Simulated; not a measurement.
# Simulated STM of Pd(100)-p(2x2)-C, hollow site, part 3 of 4

What would an STM show on Pd(100)-p(2x2)-C, hollow site at several biases?

Plane-wave DFT, PBE, built-in PAW (the session's first sound run).

So far, work function, upper face (eV): step 2 (relaxing the slab) 5.20; step 3 (band densities for the images) 5.21.

## 4. Another functional: hamiltonian.xc = "lda"

This step: plane-wave DFT, LDA, built-in PAW; Tersoff-Hamann images, but for the change named below.

The geometry is kept and the functional is LDA; other changes against the main runs: but for the change named below files.

input.yaml

```yaml
crystal:
  lattice:
    - [5.5012907576, 0.0, 0.0]
    - [0.0, 5.5012907576, 0.0]
    - [0.0, 0.0, 23.847114124]
  atoms:
    - { symbol: Pd, position: [0.25, 0.25, 0.3564372593] }
    - { symbol: Pd, position: [0.25, 0.75, 0.3564372593] }
    - { symbol: Pd, position: [0.75, 0.25, 0.3564372593] }
    - { symbol: Pd, position: [0.75, 0.75, 0.3564372593] }
    - { symbol: Pd, position: [0.0, 0.0, 0.437998491] }
    - { symbol: Pd, position: [0.0, 0.5, 0.437998491] }
    - { symbol: Pd, position: [0.5, 0.0, 0.437998491] }
    - { symbol: Pd, position: [0.5, 0.5, 0.437998491] }
    - { symbol: Pd, position: [0.25, 0.25, 0.5232682728] }
    - { symbol: Pd, position: [0.25, 0.75, 0.5217991124] }
    - { symbol: Pd, position: [0.75, 0.25, 0.5217991124] }
    - { symbol: Pd, position: [0.75, 0.75, 0.5245686315] }
    - { symbol: Pd, position: [-0.0040407763, -0.0040407763, 0.6104615305] }
    - { symbol: Pd, position: [-0.0040407763, 0.5040407763, 0.6104615305] }
    - { symbol: Pd, position: [0.5040407763, -0.0040407763, 0.6104615305] }
    - { symbol: Pd, position: [0.5040407763, 0.5040407763, 0.6104615305] }
    - { symbol: C, position: [0.25, 0.25, 0.6084649793] }
kpoints:
  mp_grid: { grid: [12, 12, 1] }
hamiltonian:
  xc: lda
scf:
  occupations: { method: fermi_dirac, width: 0.05 }
  convergence: { dr2_threshold: 1.0e-09 }
  n_extra_bands: 33
efield:
  axis: 3
  dipole_correction: true
  ramp_position: 0.97
  ramp_width: 0.06
output:
  band_densities: [{ e_range: [-0.4, 0] }, { e_range: [0, 0.4] }]
  write_potential: true
  write_density: true
  volumetric_format: npy
```

Launch:

```console
$ dft run input.yaml --threads 4 --pin off --max-ram 12288MiB --backend cpu --events-out ev --progress --plain --runs-dir out
```

Numbers of over 12 decimals in the logs are rounded to 6 here.

Log:

```text
[...]
Crystal: 17 atoms, lattice volume = 721.714 Å³
Basis set: ecut = 420 eV, 14051 PW (Γ)
Bands: 179, of which v1, the nominal top of the filled ones, is band 146 counted from 1 (145 counted from 0)
Symmetry: 8 space group operations
[...]
k-points: 28 of 144
[...]
SCF iter   1: F=—  HF=-109748.541875 eV  |F-HF|=—  |Δ(HF+E_count)|=         —  Δρ=1.35e-2  dr2=6.05e0  ethr=1.77e-3  p=0.060 e·Å  D=1.50e-2 V/Å  ΔV_dip=-0.36 eV  dr2_dipole=1.31e0  V_vac-E_F(+/−)=4.83/5.18 eV  ⟨swp⟩=7.9  Hψ=22083  notcnv=0  defer=280
[...]
SCF iter  16: F=-109748.205730 eV  HF=-109748.205730 eV  |F-HF|=8.29e-10  |Δ(HF+E_count)|=   1.54e-9  Δρ=1.40e-7  dr2=2.77e-10  ethr=1.00e-12  p=-0.016 e·Å  D=-4.10e-3 V/Å  ΔV_dip=0.10 eV  dr2_dipole=4.62e-12  V_vac-E_F(+/−)=5.63/5.53 eV  ⟨swp⟩=17.9  Hψ=20685  notcnv=0
SCF 1 converged in 16 iterations: F = -109748.205730 eV  dr2 = 2.77e-10
[...]
SCF converged after 16 iterations
Free energy (F): -109748.205730 eV
[...]
Internal energy: -109747.964086 eV  (E = F + TS)
E sigma→0 (E₀):  -109748.084908 eV
Entropy (-TS):   -0.241644 eV (-14.214 meV/atom)
Fermi energy:    2.771692 eV
Dipole field:    D = -0.004103 V/Å  (p = -0.016364 e·Å, saw-weighted, corrected)
Work function:   Φ+ = 5.6276 eV   Φ− = 5.5298 eV
[...]
--- Band table (eV; the first three rows and the last of 28) ---
  k-point 0: bands = [... 142 lower, 2.8102, 2.8102, 2.9763, 3.0873, 3.1663, 3.1712, 3.4316, 3.9766, ... 29 higher]
  k-point 1: bands = [... 142 lower, 2.8256, 2.8449, 2.8932, 3.1006, 3.1056, 3.1429, 3.3643, 3.7047, ... 29 higher]
  k-point 2: bands = [... 142 lower, 2.6983, 2.7154, 2.8479, 2.9100, 2.9600, 3.1980, 3.2663, 3.4390, ... 29 higher]
  k-point 27: bands = [... 142 lower, 2.1339, 2.1339, 2.6374, 2.6374, 2.7224, 2.7408, 3.0156, 3.0703, ... 29 higher]
--- Band densities, each state counted as filled ---
  window                                       electrons  max residual (eV)  cut levels
  e_range: [-0.4, 0]                           13.875000             4.0e-6           0
  e_range: [0, 0.4]                             5.791667             1.1e-5           0
```

It took 2.7 min on 4 threads of Arm Neoverse V2, shared host; peak memory 4.9 GiB.

This step gave:

| Quantity | Value |
| --- | --- |
| energy at zero smearing | -109748.0849 eV |
| work function, upper face | 5.628 eV |
| work function, lower face | 5.530 eV |
| dipole along the normal | -0.01636 e·Å |
| decay constant at -0.4 V | 1.276 Å⁻¹ |
| decay constant at +0.4 V | 1.227 Å⁻¹ |
| step between the vacuum levels | 0.09785 eV |

Tip height over the top atom over a1 and a2. Constant current at the density 9.222e-05 e/Å^3, sample bias -0.4 V.

Values in Å, 12 rows by 16 columns, each cell a mean:
```
3.06 3.05 3.02 2.99 2.97 2.99 3.02 3.05 3.06 3.05 3.03 3.00 2.98 3.00 3.03 3.06
3.03 3.02 2.99 2.96 2.95 2.97 2.99 3.02 3.03 3.02 2.99 2.96 2.95 2.97 2.99 3.02
3.00 2.99 2.96 2.94 2.93 2.94 2.97 2.99 3.00 2.99 2.96 2.93 2.92 2.94 2.97 2.99
3.01 3.00 2.98 2.95 2.94 2.95 2.98 3.01 3.01 3.00 2.98 2.95 2.94 2.95 2.98 3.01
3.05 3.04 3.01 2.98 2.97 2.98 3.01 3.04 3.05 3.04 3.01 2.98 2.97 2.99 3.02 3.04
3.07 3.06 3.03 2.99 2.98 3.00 3.03 3.06 3.07 3.06 3.04 3.01 3.00 3.01 3.04 3.07
3.06 3.04 3.01 2.98 2.96 2.98 3.02 3.05 3.06 3.05 3.02 3.00 2.99 3.00 3.03 3.05
3.01 3.00 2.97 2.94 2.93 2.95 2.98 3.00 3.02 3.01 2.99 2.96 2.95 2.97 2.99 3.01
2.98 2.97 2.94 2.92 2.91 2.92 2.95 2.97 2.98 2.98 2.96 2.94 2.93 2.94 2.96 2.98
3.00 2.98 2.96 2.93 2.92 2.93 2.96 2.99 3.00 2.99 2.97 2.95 2.94 2.95 2.98 3.00
3.04 3.03 3.00 2.97 2.95 2.97 3.00 3.03 3.04 3.03 3.01 2.99 2.98 2.99 3.02 3.04
3.07 3.06 3.02 2.99 2.98 3.00 3.03 3.06 3.07 3.06 3.04 3.01 3.00 3.01 3.04 3.07
```
Columns: a1 from 0 to 0.95; rows upwards: a2 from 0 to 0.95.

Tip height over the top atom over a1 and a2. Constant current at the density 1.008e-04 e/Å^3, sample bias +0.4 V.

Ten even steps from '_' (2.84 Å) to '@' (3.06 Å):
```
@@@@##**++++++**##@@@@@@@@@@@@%%@@@@@@@@
@@%%##**++++++**##%%@@@@@@@@@@%%@@@@@@@@
@@%%##**++++++**##%%@@@@@@@@%%%%%%@@@@@@
%%%%##**++++++**##%%%%@@@@%%%%%%%%%%@@@@
%%%%##**++==++**##%%%%%%%%%%%%%%%%%%%%%%
%%%%##**++++++**##%%%%@@@@%%%%%%%%%%@@@@
@@%%##**++++++**##%%@@@@@@@@%%%%%%@@@@@@
@@%%##**++++++**##%%@@@@@@@@@@%%@@@@@@@@
@@@@##**++++++**##@@@@@@@@@@@@%%@@@@@@@@
@@%%##**++==++**##%%@@@@@@@@%%%%%%@@@@@@
%%##**++==--==++**##%%@@%%%%%%%%%%%%%%@@
##**++==--::--==++**####################
**++==::......::==++********************
++==--..______..--==++++++++++++++++++++
==--::..______..::--==++++++++==++++++++
++==--..______..--==++++++++++++++++++++
**++==::......::==++********************
##**++==--::--==++**####################
%%##**++==--==++**##%%@@%%%%%%%%%%%%%%@@
@@%%##**++==++**##%%@@@@@@@@%%%%%%@@@@@@
```
Columns: a1 from 0 to 0.95; rows upwards: a2 from 0 to 0.95.

The work function comes to 5.63 eV, +0.42 eV from the first level.

## 5. Another functional: hamiltonian.xc = "r2scan"

This step: plane-wave DFT, r2SCAN, built-in PAW; Tersoff-Hamann images, but for the change named below.

The geometry is kept and the functional is r2SCAN; other changes against the main runs: but for the change named below files and cutoff 420 → 500.

input.yaml, as its differences from that of step 4:

```diff
@@ -26,3 +26,3 @@
 hamiltonian:
-  xc: lda
+  xc: r2scan
 scf:
```

Log:

```text
[...]
Crystal: 17 atoms, lattice volume = 721.714 Å³
Basis set: ecut = 500 eV, 18243 PW (Γ), exchange–correlation on 180×180×720 points (64 copies of the dense FFT grid, shifted against one another)
Bands: 179, of which v1, the nominal top of the filled ones, is band 146 counted from 1 (145 counted from 0)
Symmetry: 8 space group operations
[...]
k-points: 28 of 144
[...]
SCF iter   1: F=—  HF=-112017.098957 eV  |F-HF|=—  |Δ(HF+E_count)|=         —  Δρ=1.34e-2  dr2=1.77e0  dr2_τ=2.09e-1  ethr=1.77e-3  p=0.060 e·Å  D=1.50e-2 V/Å  ΔV_dip=-0.36 eV  dr2_dipole=2.26e-1  V_vac-E_F(+/−)=4.98/5.33 eV  ⟨swp⟩=7.3  Hψ=21190  notcnv=0  defer=294
[...]
SCF iter  19: F=-112017.211684 eV  HF=-112017.211684 eV  |F-HF|=4.66e-10  |Δ(HF+E_count)|=   1.88e-9  Δρ=1.83e-7  dr2=5.84e-10  dr2_τ=1.74e-11  ethr=1.00e-12  p=-0.019 e·Å  D=-4.65e-3 V/Å  ΔV_dip=0.11 eV  dr2_dipole=7.29e-12  V_vac-E_F(+/−)=5.21/5.10 eV  ⟨swp⟩=6.4  Hψ=13575  notcnv=0
SCF 1 converged in 19 iterations: F = -112017.211684 eV  dr2 = 5.84e-10
[...]
SCF converged after 19 iterations
an eigenvalue changed by more than its tolerance at an iteration that met the thresholds in force, so the SCF went on 2 times, its first undamped step at iteration 16: the last check found none over its tolerance
Free energy (F): -112017.211684 eV
[...]
Internal energy: -112016.992751 eV  (E = F + TS)
E sigma→0 (E₀):  -112017.102217 eV
Entropy (-TS):   -0.218933 eV (-12.878 meV/atom)
Fermi energy:    3.101708 eV
Dipole field:    D = -0.004646 V/Å  (p = -0.018530 e·Å, saw-weighted, corrected)
Work function:   Φ+ = 5.2086 eV   Φ− = 5.0978 eV
[...]
--- Band table (eV; the first three rows and the last of 28) ---
  k-point 0: bands = [... 142 lower, 3.1265, 3.1287, 3.2518, 3.5086, 3.5206, 3.5253, 3.8069, 4.4777, ... 29 higher]
  k-point 1: bands = [... 142 lower, 3.1384, 3.1737, 3.2062, 3.4425, 3.4645, 3.5830, 3.7404, 4.2042, ... 29 higher]
  k-point 2: bands = [... 142 lower, 3.0046, 3.0897, 3.1594, 3.2564, 3.3135, 3.5721, 3.7146, 3.8923, ... 29 higher]
  k-point 27: bands = [... 142 lower, 2.4159, 2.4159, 2.9488, 2.9488, 3.0492, 3.0628, 3.4006, 3.4764, ... 29 higher]
--- Band densities, each state counted as filled ---
  window                                       electrons  max residual (eV)  cut levels
  e_range: [-0.4, 0]                           12.944444             2.5e-6           0
  e_range: [0, 0.4]                             5.208333             9.7e-6           0
```

Run time: 7.4 min. Hardware: 4 threads; peak memory 7.2 GiB; 29 min of CPU time.

This step gave:

| Quantity | Value |
| --- | --- |
| energy at zero smearing | -112017.1022 eV |
| work function, upper face | 5.209 eV |
| work function, lower face | 5.098 eV |
| dipole along the normal | -0.01853 e·Å |
| decay constant at -0.4 V | 1.247 Å⁻¹ |
| decay constant at +0.4 V | 1.210 Å⁻¹ |
| step between the vacuum levels | 0.1108 eV |

Tip height over the top atom over a1 and a2. Constant current at the density 9.032e-05 e/Å^3, sample bias -0.4 V.

Ten even steps from '0' (2.88 Å) to '9' (3.06 Å):
```
99876556789999877677899
99876556789999876667899
88876555678888765556788
87765555677877654445677
77655445567776543334567
66654444566766533234566
77655444567766543334567
77765445677777654345677
88776555678887765556788
99876556789998776667899
99876556789999876677899
99876555689999877778899
98765444678999877677899
87654333567888776667788
76532112356677665556677
55421001234566554455566
54320000134555544445555
54320000134555544445555
65431001245666655455666
76543222356777765556777
88654334567888776667888
98865445678999877677899
99876555789999877678899
```
Columns: a1 from 0 to 0.978; rows upwards: a2 from 0 to 0.978.

Tip height over the top atom over a1 and a2. Constant current at the density 9.936e-05 e/Å^3, sample bias +0.4 V.

Ten even steps from '0' (2.82 Å) to '9' (3.07 Å):
```
98765555678999999999999
99876556678999999999999
99876556778999999999999
98876556778999999999999
98776556678999999999999
98776556678999999999999
98776556678999999999999
98876556678999999999999
98876556778999999999999
99876556678999999999999
98765555678999999999999
98765445678899999999999
87654334567888888888888
76543223456777777777777
65432111245666766667766
54321000134556666666665
43210000123455555555555
44210000123455555555555
54321001234556666666665
65432112345667777777776
76543223456778887778887
87654434567889888888998
98765445678999999999999
```
Columns: a1 from 0 to 0.978; rows upwards: a2 from 0 to 0.978.

The work function comes to 5.21 eV, +0.00 eV from the first level.

## 6. A changed input

This step: plane-wave DFT, PBE, built-in PAW; Tersoff-Hamann images.

A run with a changed input: it repeats the earlier run that gave the images with kpoints.mp_grid.grid from [12, 12, 1] to [3, 3, 1]; its output block differs too.

input.yaml, as its differences from that of step 5:

```diff
@@ -24,5 +24,5 @@
 kpoints:
-  mp_grid: { grid: [12, 12, 1] }
+  mp_grid: { grid: [3, 3, 1] }
 hamiltonian:
-  xc: r2scan
+  xc: pbe
 scf:
```

Log:

```text
[...]
Crystal: 17 atoms, lattice volume = 721.714 Å³
Basis set: ecut = 420 eV, 14051 PW (Γ)
Bands: 179, of which v1, the nominal top of the filled ones, is band 146 counted from 1 (145 counted from 0)
Symmetry: 8 space group operations
[...]
k-points: 3 of 9
[...]
SCF iter   1: F=—  HF=-111811.011531 eV  |F-HF|=—  |Δ(HF+E_count)|=         —  Δρ=8.25e-3  dr2=2.93e0  ethr=1.77e-3  p=0.060 e·Å  D=1.50e-2 V/Å  ΔV_dip=-0.36 eV  dr2_dipole=8.21e-1  V_vac-E_F(+/−)=4.65/5.01 eV  ⟨swp⟩=7.3  Hψ=2330  notcnv=0  defer=23
[...]
SCF iter  16: F=-111810.909058 eV  HF=-111810.909058 eV  |F-HF|=8.88e-10  |Δ(HF+E_count)|=   2.97e-9  Δρ=2.10e-7  dr2=6.06e-10  ethr=1.00e-12  p=-0.011 e·Å  D=-2.87e-3 V/Å  ΔV_dip=0.07 eV  dr2_dipole=1.73e-11  V_vac-E_F(+/−)=5.22/5.15 eV  ⟨swp⟩=3.0  Hψ=1135  notcnv=0
SCF 1 converged in 16 iterations: F = -111810.909058 eV  dr2 = 6.06e-10
[...]
SCF converged after 16 iterations
Free energy (F): -111810.909058 eV
[...]
Internal energy: -111810.663446 eV  (E = F + TS)
E sigma→0 (E₀):  -111810.786252 eV
Entropy (-TS):   -0.245612 eV (-14.448 meV/atom)
Fermi energy:    3.144072 eV
Dipole field:    D = -0.002867 V/Å  (p = -0.011436 e·Å, saw-weighted, corrected)
Work function:   Φ+ = 5.2215 eV   Φ− = 5.1531 eV
[...]
--- Band table (eV) ---
  k-point 0: bands = [... 142 lower, 3.1955, 3.1955, 3.2883, 3.4929, 3.5960, 3.5981, 3.8425, 4.3747, ... 29 higher]
  k-point 1: bands = [... 142 lower, 3.0036, 3.0160, 3.0594, 3.1132, 3.1314, 3.2464, 3.3261, 3.8965, ... 29 higher]
  k-point 2: bands = [... 142 lower, 2.8231, 2.8245, 3.0000, 3.0138, 3.0712, 3.1567, 3.3406, 3.5189, ... 29 higher]
--- Band densities, each state counted as filled ---
  window                                       electrons  max residual (eV)  cut levels
  e_range: [-0.4, 0]                           14.888889             2.4e-6           0
  e_range: [0, 0.4]                             5.777778             4.2e-5           0
```

Elapsed: 16 s, on 4 threads; peak memory 1.8 GiB; 63 s of CPU time.

```tsv
quantity	this run	earlier run	difference
work function, upper face (eV)	5.221	5.207	0.014
work function, lower face (eV)	5.153	5.112	0.041
dipole along the normal (e·Å)	-0.01144	-0.01589	0.0045
decay constant at -0.4 V (Å⁻¹)	1.206	1.218	-0.012
corrugation at -0.4 V, setpoint from 3 Å (Å)	0.1966	0.1851	0.012
decay constant at +0.4 V (Å⁻¹)	1.122	1.163	-0.041
corrugation at +0.4 V, setpoint from 3 Å (Å)	0.1683	0.2272	-0.059
```

What moves beyond 0.01 in its unit (for the dipole 0.5 % and 5e-5 e·Å, for corrugations under 0.1 Å a tenth of their size): dipole along the normal (+0.00445 e·Å), corrugation at +0.4 V, setpoint from 3 Å (-0.0589 Å), decay constant at +0.4 V (-0.0412 Å⁻¹), work function, lower face (+0.0406 eV) and work function, upper face (+0.014 eV), among others.

The change shows in the results, which are not taken further.

(Continued in part 4 of 4.)

[Logs are printed without paths, hosts, clocks, repeated set-up lines and the standing remarks that a program may print on its own settings, such as how far it seeks lower states.]

[Hosts, paths, dates, database ids (printed as entryN), source tags and the programs' standing remarks are cut or masked in the printed files.]
